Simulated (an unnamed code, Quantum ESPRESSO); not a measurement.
# The work function of Pb(100), 7 layers, level by level, part 3 of 5

How much energy does it take to lift an electron out of Pb(100), 7 layers, and how far do the settings matter?

Quantum ESPRESSO 7.5; plane-wave DFT, PBE, GBRV ultrasoft pseudopotentials; geometry and cross-check by the unnamed code with PAW datasets.

So far. Step 4 (Potential by pp.x): The vacuum is flat to 0.6 meV/Å, so its level is well defined. Inside the slab the curve depends on the local part of the pseudopotentials; only the vacuum level has a meaning of its own. Step 5 (Macroscopic average): Where the running mean is not flat inside, average.x's window, rounded to the grid, doesn't match the spacings there.

### Step 6. Valence density

The density shows how far the electrons spill into the vacuum.

File rho.in:

```
&inputpp
  prefix = 'scf'
  outdir = './out'
  filplot = 'rho.dat'
  plot_num = 0
/
```

Run with:

```bash
$ OMP_NUM_THREADS=1 mpirun -n 4 pp.x -in rho.in > rho.out
```

Output:

```text
[banner, memory and clock lines left out]
Program POST-PROC v.7.5 starts

          URL

     ./out/scf.save/

     IMPORTANT: XC functional enforced from input :
     Exchange-correlation= PBE
                           (   1   4   3   4   0   0   0)
     Any further DFT definition will be discarded
     Please, verify this is what you really want

     Check: negative core charge=   -0.000007

     negative rho (up, down):  1.094E-01 0.000E+00

     Calling punch_plot, plot_num =   0
     Writing data to file  rho.dat
     Message from routine chdens:
     namelist plot not found or invalid, exiting
```

Numbers from this step:

```
electrons by integration : 98.00 e
```

The valence density, planar mean oscillates, so the rows of the table below give means over windows of 2.29 Å about each position, cut where the curve ends. Its maxima inside the range that stand out by 2 % of the span (Å: e/Å³): 7.9: 0.812, 10.1: 0.813, 13.1: 0.813, 15.5: 0.812, 17.7: 0.813, 20.8: 0.813, 23.0: 0.812. Its minima: 9.0: 0.156, 11.5: 0.100, 14.2: 0.143, 16.7: 0.143, 19.3: 0.100, 21.8: 0.156.

Mean over planes. The valence density, planar mean by z; means over each step:

```tsv
z (Å)	valence density, planar mean (e/Å³)
1.15	0
3.44	1.2e-4
5.72	0.0285
8.02	0.483
10.30	0.481
12.59	0.469
14.88	0.471
17.18	0.454
19.46	0.338
21.75	0.456
24.04	0.311
26.34	0.00147
28.62	7.4e-6
```

Valence density in the ca plane at fractional y = 0.000, with atoms of Pb within 0.2 Å of it. It is the smooth field of the valence electrons, not physical close to the nuclei.

Ten even steps from '0' (0.0 e/Å³) to '9' (4.8 e/Å³), each cell a mean:
```
28896100000000498930000000002989510000000000
13542000000000145310000000001354100000000000
00110000000000001000000000000011000000000000
00000000000000000000000000000000000000000000
00000000000000000000000000000000000000000000
00000000000000000000000000000000000000000000
01221000000000023200000000000122100000000000
16984100000000279720000000001698310000000000
39267100000001581941000000003927610000000000
```
Columns run along c (16.0 Å, from fractional 0.39 to 0.91 of the cell), rows up along a (3.5 Å). Atoms in or near the plane, at fractional coordinates: Pb at (0.42, 0.00), Pb at (0.58, 0.00), Pb at (0.75, 0.00).

The density integrates to 98.000 electrons, as the 98 of the input ask.

### Step 7. Projected density of states

Projections on atomic orbitals tell which layers and orbitals hold the states near the zero of energy.

File pdos.in:

```
&projwfc
  prefix = 'scf'
  outdir = './out'
  filpdos = 'pdos'
  Emin = -3.372
  Emax = 8.628
  DeltaE = 0.1
  ngauss = 0
  degauss = 0.01
/
```

Run with:

```bash
$ OMP_NUM_THREADS=1 mpirun -n 4 projwfc.x -in pdos.in > pdos.out
```

Output:

```text
[banner, memory and clock lines left out]
Program PROJWFC v.7.5 starts

          URL

     ./out/scf.save/

     IMPORTANT: XC functional enforced from input :
     Exchange-correlation= PBE
                           (   1   4   3   4   0   0   0)
     Any further DFT definition will be discarded
     Please, verify this is what you really want

     Check: negative core charge=   -0.000007

     negative rho (up, down):  1.094E-01 0.000E+00

     Gaussian broadening (read from input): ngauss,degauss=   0    0.010000

     Calling projwave ....
     one sub-group per band group will be used

     linear algebra parallelized on   4 procs

  Problem Sizes
  natomwfc =           63
  nx       =           32
  nbnd     =           59
  nkstot   =           15
  npwx     =         2797
  nkb      =          126

     Atomic states used for projection
     (read from pseudopotential files):

     state #   1: atom   1 (Pb ), wfc  1 (l=2 m= 1)
     state #   2: atom   1 (Pb ), wfc  1 (l=2 m= 2)
     state #   3: atom   1 (Pb ), wfc  1 (l=2 m= 3)
     state #   4: atom   1 (Pb ), wfc  1 (l=2 m= 4)
     state #   5: atom   1 (Pb ), wfc  1 (l=2 m= 5)
     state #   6: atom   1 (Pb ), wfc  2 (l=0 m= 1)
     state #   7: atom   1 (Pb ), wfc  3 (l=1 m= 1)
     state #   8: atom   1 (Pb ), wfc  3 (l=1 m= 2)
     state #   9: atom   1 (Pb ), wfc  3 (l=1 m= 3)
     state #  10: atom   2 (Pb ), wfc  1 (l=2 m= 1)
     state #  11: atom   2 (Pb ), wfc  1 (l=2 m= 2)
     state #  12: atom   2 (Pb ), wfc  1 (l=2 m= 3)
     state #  13: atom   2 (Pb ), wfc  1 (l=2 m= 4)
     state #  14: atom   2 (Pb ), wfc  1 (l=2 m= 5)
     state #  15: atom   2 (Pb ), wfc  2 (l=0 m= 1)
     state #  16: atom   2 (Pb ), wfc  3 (l=1 m= 1)
     state #  17: atom   2 (Pb ), wfc  3 (l=1 m= 2)
     state #  18: atom   2 (Pb ), wfc  3 (l=1 m= 3)
     state #  19: atom   3 (Pb ), wfc  1 (l=2 m= 1)
     state #  20: atom   3 (Pb ), wfc  1 (l=2 m= 2)
     state #  21: atom   3 (Pb ), wfc  1 (l=2 m= 3)
     state #  22: atom   3 (Pb ), wfc  1 (l=2 m= 4)
     state #  23: atom   3 (Pb ), wfc  1 (l=2 m= 5)
     state #  24: atom   3 (Pb ), wfc  2 (l=0 m= 1)
     state #  25: atom   3 (Pb ), wfc  3 (l=1 m= 1)
     state #  26: atom   3 (Pb ), wfc  3 (l=1 m= 2)
     state #  27: atom   3 (Pb ), wfc  3 (l=1 m= 3)
     state #  28: atom   4 (Pb ), wfc  1 (l=2 m= 1)
     state #  29: atom   4 (Pb ), wfc  1 (l=2 m= 2)
     state #  30: atom   4 (Pb ), wfc  1 (l=2 m= 3)
     state #  31: atom   4 (Pb ), wfc  1 (l=2 m= 4)
     state #  32: atom   4 (Pb ), wfc  1 (l=2 m= 5)
     state #  33: atom   4 (Pb ), wfc  2 (l=0 m= 1)
     state #  34: atom   4 (Pb ), wfc  3 (l=1 m= 1)
     state #  35: atom   4 (Pb ), wfc  3 (l=1 m= 2)
     state #  36: atom   4 (Pb ), wfc  3 (l=1 m= 3)
     state #  37: atom   5 (Pb ), wfc  1 (l=2 m= 1)
     state #  38: atom   5 (Pb ), wfc  1 (l=2 m= 2)
     state #  39: atom   5 (Pb ), wfc  1 (l=2 m= 3)
     state #  40: atom   5 (Pb ), wfc  1 (l=2 m= 4)
     state #  41: atom   5 (Pb ), wfc  1 (l=2 m= 5)
     state #  42: atom   5 (Pb ), wfc  2 (l=0 m= 1)
     state #  43: atom   5 (Pb ), wfc  3 (l=1 m= 1)
     state #  44: atom   5 (Pb ), wfc  3 (l=1 m= 2)
     state #  45: atom   5 (Pb ), wfc  3 (l=1 m= 3)
     state #  46: atom   6 (Pb ), wfc  1 (l=2 m= 1)
     state #  47: atom   6 (Pb ), wfc  1 (l=2 m= 2)
     state #  48: atom   6 (Pb ), wfc  1 (l=2 m= 3)
     state #  49: atom   6 (Pb ), wfc  1 (l=2 m= 4)
     state #  50: atom   6 (Pb ), wfc  1 (l=2 m= 5)
     state #  51: atom   6 (Pb ), wfc  2 (l=0 m= 1)
     state #  52: atom   6 (Pb ), wfc  3 (l=1 m= 1)
     state #  53: atom   6 (Pb ), wfc  3 (l=1 m= 2)
     state #  54: atom   6 (Pb ), wfc  3 (l=1 m= 3)
     state #  55: atom   7 (Pb ), wfc  1 (l=2 m= 1)
     state #  56: atom   7 (Pb ), wfc  1 (l=2 m= 2)
     state #  57: atom   7 (Pb ), wfc  1 (l=2 m= 3)
     state #  58: atom   7 (Pb ), wfc  1 (l=2 m= 4)
     state #  59: atom   7 (Pb ), wfc  1 (l=2 m= 5)
     state #  60: atom   7 (Pb ), wfc  2 (l=0 m= 1)
     state #  61: atom   7 (Pb ), wfc  3 (l=1 m= 1)
     state #  62: atom   7 (Pb ), wfc  3 (l=1 m= 2)
     state #  63: atom   7 (Pb ), wfc  3 (l=1 m= 3)

[... projections of each state ...]
Lowdin Charges:

     Atom #   1: total charge =  13.9707, s =  1.8366,
     Atom #   1: total charge =  13.9707, p =  2.1408, pz=  0.7177, px=  0.7116, py=  0.7116,
     Atom #   1: total charge =  13.9707, d =  9.9932, dz2=  1.9990, dxz=  1.9987, dyz=  1.9987, dx2-y2=  1.9979, dxy=  1.9989,
     Atom #   2: total charge =  13.9866, s =  1.8411,
     Atom #   2: total charge =  13.9866, p =  2.1536, pz=  0.7302, px=  0.7117, py=  0.7117,
     Atom #   2: total charge =  13.9866, d =  9.9919, dz2=  1.9987, dxz=  1.9983, dyz=  1.9983, dx2-y2=  1.9980, dxy=  1.9987,
     Atom #   3: total charge =  13.9761, s =  1.8387,
     Atom #   3: total charge =  13.9761, p =  2.1454, pz=  0.7017, px=  0.7218, py=  0.7218,
     Atom #   3: total charge =  13.9761, d =  9.9921, dz2=  1.9986, dxz=  1.9984, dyz=  1.9984, dx2-y2=  1.9979, dxy=  1.9988,
     Atom #   4: total charge =  13.9860, s =  1.8108,
     Atom #   4: total charge =  13.9860, p =  2.1840, pz=  0.7424, px=  0.7208, py=  0.7208,
     Atom #   4: total charge =  13.9860, d =  9.9911, dz2=  1.9986, dxz=  1.9980, dyz=  1.9980, dx2-y2=  1.9981, dxy=  1.9984,
     Atom #   5: total charge =  13.9761, s =  1.8387,
     Atom #   5: total charge =  13.9761, p =  2.1454, pz=  0.7017, px=  0.7218, py=  0.7218,
     Atom #   5: total charge =  13.9761, d =  9.9921, dz2=  1.9986, dxz=  1.9984, dyz=  1.9984, dx2-y2=  1.9979, dxy=  1.9988,
     Atom #   6: total charge =  13.9866, s =  1.8411,
     Atom #   6: total charge =  13.9866, p =  2.1536, pz=  0.7302, px=  0.7117, py=  0.7117,
     Atom #   6: total charge =  13.9866, d =  9.9919, dz2=  1.9987, dxz=  1.9983, dyz=  1.9983, dx2-y2=  1.9980, dxy=  1.9987,
     Atom #   7: total charge =  13.9707, s =  1.8366,
     Atom #   7: total charge =  13.9707, p =  2.1408, pz=  0.7177, px=  0.7116, py=  0.7116,
     Atom #   7: total charge =  13.9707, d =  9.9932, dz2=  1.9990, dxz=  1.9987, dyz=  1.9987, dx2-y2=  1.9979, dxy=  1.9989,
     Spilling Parameter:   0.0015
```

This step gave:

| Quantity | Value |
| --- | --- |
| spilling of the projection | 0.0015 |

Projected DOS an atom over height of the atomic layer and energy from the Fermi level. Columns are the atomic layers from the bottom up.

Ten even steps from '0' (0.00 states/eV) to '9' (1.04 states/eV), each cell a mean:
```
6655566
7473747
7353537
4345434
7465647
5433345
7754577
7646467
6989896
3544453
2344432
0112110
0000000
0000000
0000000
0000000
0000000
0000000
1111111
5677765
7755577
8666668
```
Columns: height of the atomic layer (Å) from 7.77 to 23.1 (not evenly spaced); rows upwards: energy from the Fermi level (eV) from -8.00 to 1.50.

The atomic orbitals miss 0.1 % of the occupied states; for empty states the projections can miss much more.

### Step 8. Self-consistent run: open boundaries by the effective screening medium

Open boundaries by another road: assume_isolated = 'esm' with bc1, the slab centred on z = 0.

File esm.in:

```
&control
  prefix = 'esm'
  outdir = './out'
  pseudo_dir = './pseudo'
  calculation = 'scf'
  tprnfor = .true.
/
&system
  ibrav = 0
  nat = 7
  ntyp = 1
  ecutwfc = 40
  ecutrho = 200
  occupations = 'smearing'
  smearing = 'mv'
  degauss = 0.02
  assume_isolated = 'esm'
  esm_bc = 'bc1'
/
&electrons
  conv_thr = 1e-07
  mixing_beta = 0.4
  electron_maxstep = 120
  mixing_mode = 'local-TF'
/
ATOMIC_SPECIES
  Pb  207.2000  pb_pbe_v1.uspp.F.UPF
CELL_PARAMETERS angstrom
  3.50017856690000 0.00000000000000 0.00000000000000
  0.00000000000000 3.50017856690000 0.00000000000000
  0.00000000000000 0.00000000000000 30.85000000000000
ATOMIC_POSITIONS crystal
  Pb  0.000000000000 0.000000000000 -0.248012283465
  Pb  0.500000000000 0.500000000000 -0.169862392489
  Pb  0.000000000000 0.000000000000 -0.080226904600
  Pb  0.500000000000 0.500000000000 -0.000000000200
  Pb  0.000000000000 0.000000000000 0.080226904200
  Pb  0.500000000000 0.500000000000 0.169862393561
  Pb  0.000000000000 0.000000000000 0.248012283465
K_POINTS automatic
  8 8 1 0 0 0
```

Run with:

```bash
$ OMP_NUM_THREADS=1 mpirun -n 4 pw.x -nk 4 -in esm.in > esm.out
```

Output:

```text
[banner, memory and clock lines left out]
Program PWSCF v.7.5 starts
[citation notice left out]

[...]
Message from routine setup:
[...]
bravais-lattice index     =            0
     lattice parameter (alat)  =       6.6144  a.u.
     unit-cell volume          =    2550.5402 (a.u.)^3
     number of atoms/cell      =            7
     number of atomic types    =            1
     number of electrons       =        98.00
     number of Kohn-Sham states=           59
     kinetic-energy cutoff     =      40.0000  Ry
     charge density cutoff     =     200.0000  Ry
     scf convergence threshold =      1.0E-07
     mixing beta               =       0.4000
     number of iterations used =            8  local-TF  mixing
     Exchange-correlation= SLA  PW   PBE  PBE
                           (   1   4   3   4   0   0   0)

     Effective Screening Medium Method
     Boundary Conditions: Vacuum-Slab-Vacuum
     total charge in unit cell        =   0.0000
     grid points for fit at edges     =        4

[...]
PseudoPot. # 1 for Pb read from file:
     ./pseudo/pb_pbe_v1.uspp.F.UPF
     Pseudo is Ultrasoft + core correction, Zval = 14.0
     Generated by new atomic code, or converted to UPF format
     Using radial grid of  899 points,  6 beta functions with:
                l(1) =   0
                l(2) =   0
                l(3) =   1
                l(4) =   1
                l(5) =   2
                l(6) =   2
     Q(r) pseudized with  6 coefficients,  rinner =    1.000   1.000   1.000
                                                       1.000   1.000

     atomic species   valence    mass     pseudopotential
     Pb               14.00   207.20000     Pb( 1.00)

     16 Sym. Ops., with inversion, found

[...]
number of k points=    15  Marzari-Vanderbilt smearing, width (Ry)=  0.0200
[...]
Dense  grid:   121735 G-vectors     FFT dimensions: (  30,  30, 270)

     Smooth grid:    87131 G-vectors     FFT dimensions: (  27,  27, 240)

     Check: negative core charge=   -0.000007

     Initial potential from superposition of free atoms

     starting charge      97.9835, renormalised to      98.0000

     negative rho (up, down):  1.069E-01 0.000E+00
     Starting wfcs are   63 randomized atomic wfcs

     Self-consistent Calculation

     iteration #  1     ecut=    40.00 Ry     beta= 0.40
     Davidson diagonalization with overlap
     ethr =  1.00E-02,  avg # of iterations =  1.0

     Threshold (ethr) on eigenvalues was too large:
     Diagonalizing with lowered threshold

     Davidson diagonalization with overlap
     c_bands:  2 eigenvalues not converged
     c_bands:  2 eigenvalues not converged
     c_bands:  2 eigenvalues not converged
     c_bands:  1 eigenvalues not converged
     ethr =  3.15E-05,  avg # of iterations = 18.7

     negative rho (up, down):  1.052E-01 0.000E+00

     total energy              =   -1149.06921959 Ry
     estimated scf accuracy    <       0.08508449 Ry

     iteration #  2     ecut=    40.00 Ry     beta= 0.40
[...]
negative rho (up, down):  1.024E-01 0.000E+00

[...]
total energy              =   -1149.06090304 Ry
     estimated scf accuracy    <       0.05568033 Ry

     iteration #  3     ecut=    40.00 Ry     beta= 0.40
[...]
negative rho (up, down):  1.037E-01 0.000E+00

[...]
total energy              =   -1149.06598266 Ry
     estimated scf accuracy    <       0.00309442 Ry

     iteration #  4     ecut=    40.00 Ry     beta= 0.40
[...]
c_bands:  3 eigenvalues not converged
     c_bands:  3 eigenvalues not converged
     c_bands:  3 eigenvalues not converged
     c_bands:  2 eigenvalues not converged
[...]
negative rho (up, down):  1.042E-01 0.000E+00

[...]
total energy              =   -1149.06888949 Ry
     estimated scf accuracy    <       0.00239807 Ry

     iteration #  5     ecut=    40.00 Ry     beta= 0.40
[...]
c_bands:  3 eigenvalues not converged
     c_bands:  2 eigenvalues not converged
     c_bands:  3 eigenvalues not converged
[...]
negative rho (up, down):  1.097E-01 0.000E+00

[...]
total energy              =   -1149.07053284 Ry
     estimated scf accuracy    <       0.00206524 Ry

     iteration #  6     ecut=    40.00 Ry     beta= 0.40
[...]
c_bands:  2 eigenvalues not converged
     c_bands:  1 eigenvalues not converged
     c_bands:  4 eigenvalues not converged
     c_bands:  2 eigenvalues not converged
[...]
negative rho (up, down):  1.087E-01 0.000E+00

[...]
total energy              =   -1149.07157058 Ry
     estimated scf accuracy    <       0.01196898 Ry

[...]
iteration # 15     ecut=    40.00 Ry     beta= 0.40
[...]
c_bands:  4 eigenvalues not converged
     c_bands:  4 eigenvalues not converged
     c_bands:  5 eigenvalues not converged
[...]
negative rho (up, down):  1.093E-01 0.000E+00

[...]
total energy              =   -1149.06599269 Ry
     estimated scf accuracy    <       0.00000575 Ry

     iteration # 16     ecut=    40.00 Ry     beta= 0.40
[...]
c_bands:  1 eigenvalues not converged
     c_bands:  3 eigenvalues not converged
     c_bands:  3 eigenvalues not converged
[...]
negative rho (up, down):  1.094E-01 0.000E+00

[...]
total energy              =   -1149.06597523 Ry
     estimated scf accuracy    <       0.00000047 Ry

     iteration # 17     ecut=    40.00 Ry     beta= 0.40
[...]
c_bands:  4 eigenvalues not converged
     c_bands:  4 eigenvalues not converged
[...]
negative rho (up, down):  1.094E-01 0.000E+00

[...]
total energy              =   -1149.06596074 Ry
     estimated scf accuracy    <       0.00000048 Ry

     iteration # 18     ecut=    40.00 Ry     beta= 0.40
[...]
c_bands:  1 eigenvalues not converged
[...]
negative rho (up, down):  1.094E-01 0.000E+00

[...]
End of self-consistent calculation

          k = 0.0000 0.0000 0.0000 ( 10933 PWs)   bands (ev):

   -20.9920 -20.9792 -20.9720 -20.9455 -20.8998 -20.8790 -20.8754 -20.8692
   -20.8649 -20.8555 -20.8390 -20.8176 -20.8176 -20.7905 -20.7905 -20.7728
   -20.7728 -20.7341 -20.7257 -20.7245 -20.7245 -20.7167 -20.6959 -20.6889
   -20.6847 -20.6648 -20.6063 -20.6063 -20.6014 -20.5934 -20.5888 -20.5838
   -20.5838 -20.5599 -20.5599 -15.2270 -14.8930 -14.6244 -13.7624 -12.6150
   -11.9124 -11.1255  -6.6813  -5.6712  -4.3427  -2.7555  -1.3830  -1.3829
    -1.3044  -0.9800  -0.9799  -0.6337  -0.6318  -0.6318   0.1003   0.2199
     0.3460   0.3460   1.2523

          k = 0.0000 0.1250 0.0000 ( 10941 PWs)   bands (ev):

   -20.9652 -20.9540 -20.9477 -20.9239 -20.8800 -20.8623 -20.8574 -20.8545
   -20.8467 -20.8370 -20.8324 -20.8200 -20.8097 -20.7949 -20.7883 -20.7769
   -20.7750 -20.7528 -20.7401 -20.7143 -20.7090 -20.7060 -20.7053 -20.7033
   -20.6902 -20.6829 -20.6238 -20.6093 -20.6091 -20.6048 -20.6010 -20.5893
   -20.5847 -20.5770 -20.5632 -15.0285 -14.6961 -14.4277 -13.5777 -12.4584
   -11.7859 -11.0494  -6.4677  -5.5795  -4.4560  -3.4597  -2.8701  -2.5968
    -2.0344  -1.4027  -1.1534  -1.0530  -0.7601  -0.4205  -0.3958  -0.1917
     0.0243   0.5300   0.7934

[...]
the Fermi energy is    -3.8417 ev

!    total energy              =   -1149.06594567 Ry
     estimated scf accuracy    <       0.00000008 Ry
     smearing contrib. (-TS)   =       0.00154393 Ry
     internal energy E=F+TS    =   -1149.06748960 Ry

     The total energy is F=E-TS. E is the sum of the following terms:
     one-electron contribution =   30753.36268983 Ry
     hartree contribution      =  -15355.55587756 Ry
     xc contribution           =    -443.56560059 Ry
     ewald contribution        =  -16103.30870127 Ry

     convergence has been achieved in  18 iterations

     negative rho (up, down):  1.094E-01 0.000E+00

     Forces acting on atoms (cartesian axes, Ry/au):

     atom    1 type  1   force =     0.00000000    0.00000000    0.00003240
     atom    2 type  1   force =     0.00000000    0.00000000   -0.00049380
     atom    3 type  1   force =     0.00000000    0.00000000   -0.00560489
     atom    4 type  1   force =     0.00000000    0.00000000    0.00000000
     atom    5 type  1   force =     0.00000000    0.00000000    0.00560489
     atom    6 type  1   force =     0.00000000    0.00000000    0.00049380
     atom    7 type  1   force =     0.00000000    0.00000000   -0.00003240

     Total force =     0.007957     Total SCF correction =     0.001823
     SCF correction compared to forces is large: reduce conv_thr to get better values

[...]
```

This step gave:

```
free energy                                                    : -15633.8386 eV
Fermi energy                                                   : -3.842 eV
vacuum line at the lower end of the cell, over the Fermi level : 3.842 eV
vacuum line at the upper end of the cell, over the Fermi level : 3.842 eV
```

The potential energy, planar mean oscillates, so the rows of the table below give means over windows of 2.52 Å about each position, cut where the curve ends. Its maxima inside the range that stand out by 2 % of the span (Å: eV): -6.4: -0.318, -3.9: 1.21, -1.3: 0.0123, 1.3: 0.0123, 3.9: 1.21, 6.4: -0.318. Its minima: -7.7: -13.5, -5.3: -13.5, -2.5: -13.5, 0.0: -13.5, 2.5: -13.5, 5.3: -13.5, 7.7: -13.5.

Electrostatic potential energy of an electron; zero at the Fermi level. Table of potential energy, planar mean by z; means over each step:

```tsv
z (Å)	potential energy, planar mean (eV)
-14.16	3.84
-11.64	3.83
-9.12	0.0451
-6.60	-7.02
-4.08	-4.82
-1.56	-6.60
0.96	-6.62
3.48	-5.01
6.00	-6.87
8.52	-3.83
11.04	3.80
13.56	3.84
```

The vacuum levels are read from the outermost 0.7 Å of the cell on either side.

The run needed 18 iterations to bring the estimated error under 1e-07 Ry; the largest force on any atom, held or free, is 0.14 eV/Å.

The upper level is 3.842 eV against 3.842 eV from the periodic run.

[end of part 3 of 5]

[Logs are printed without paths, hosts, clocks, repeated set-up lines and the standing remarks that a program may print on its own settings, such as how far it seeks lower states.]

[Hosts, paths, dates, database ids (printed as entryN), source tags and the programs' standing remarks are cut or masked in the printed files.]

[Maps of the electrostatic potential energy from the unnamed code leave out the sawtooth potential of an applied field or a dipole correction, so their vacuum need not be flat; planar profiles and work functions include it.]
